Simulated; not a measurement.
# Calculated records

### Relaxing generalised stacking fault on (110) of a KCl-RbCl solid solution (80 atoms)

The cell holds 80 atoms: 13 Rb, 40 Cl and 27 K. Cell: a = 7.339 Å, b = 10.379 Å, c = 26.094 Å, α = 90.0°, β = 86.6°, γ = 90.0°. It derives from KCl and RbCl. CsCl-type KCl (a = 3.6697 A), cell with z along [110], 2 x 2 x 5 periods; the third cell vector is tilted by 0.417 of [001] and lengthened by 0.1 A, so the cell holds one fault; displaced by a Gaussian of 0.01 A; 13 of 40 K sites given to Rb at random (lattice constant by Vegard's rule between KCl and RbCl); then relaxed. The structure's axis is c.

| Item | Value |
| --- | --- |
| method | Kohn-Sham DFT, PBE, PAW (set soft_2), plane waves |
| program | unnamed code |
| settings of one run | cutoff 420 eV, 2×1×1 k-mesh, Gaussian occupations, smearing width 0.05 eV |
| cost | 3 runs, 3.8 min in all on 8 threads of Arm Neoverse V1, shared host (the runs of this entry) |
| notes | The host structure and its lattice constant were typed by rule, without a check against the phase diagram. |
| energy change in the relaxation | -18.91 meV/atom |
| r.m.s. displacement | 0.444 Å |
| largest displacement | 0.722 Å |
| free energy per atom | -1591.5221 eV/atom |
| density | 3 g/cm³ |
| pressure | 4.887 GPa |
| r.m.s. force component | 0.00748 eV/Å |
| spacing of highest filled and lowest empty level | 5.578 eV |
| wall time of the 3 DFT runs | 3.8 min |

Relaxation lowers the energy by 18.9 meV/atom and moves atoms by 0.44 Å r.m.s.; the r.m.s. force component goes from 0.25 to 0.0075 eV/Å, the pressure goes from 5.4 to 4.9 GPa, and the gap from 5.51 to 5.58 eV. By the final cutoffs 0 of 312 bonded pairs parted and 8 joined. Afterwards all atoms of each element have one and the same coordination, so bonds have reconnected across the defect, which no longer shows in the counts. Layers on the two sides of the fault moved in opposite directions along the plane, so much of the imposed slip has spread into a shear of the crystal. From the first step to the last the energy fell by 1.513 eV, and the largest move was 0.72 Å (Cl6, with 6 other atoms within 2 % of it).

[Hosts, paths, dates, database ids (printed as entryN), source tags and the programs' standing remarks are cut or masked in the printed files.]
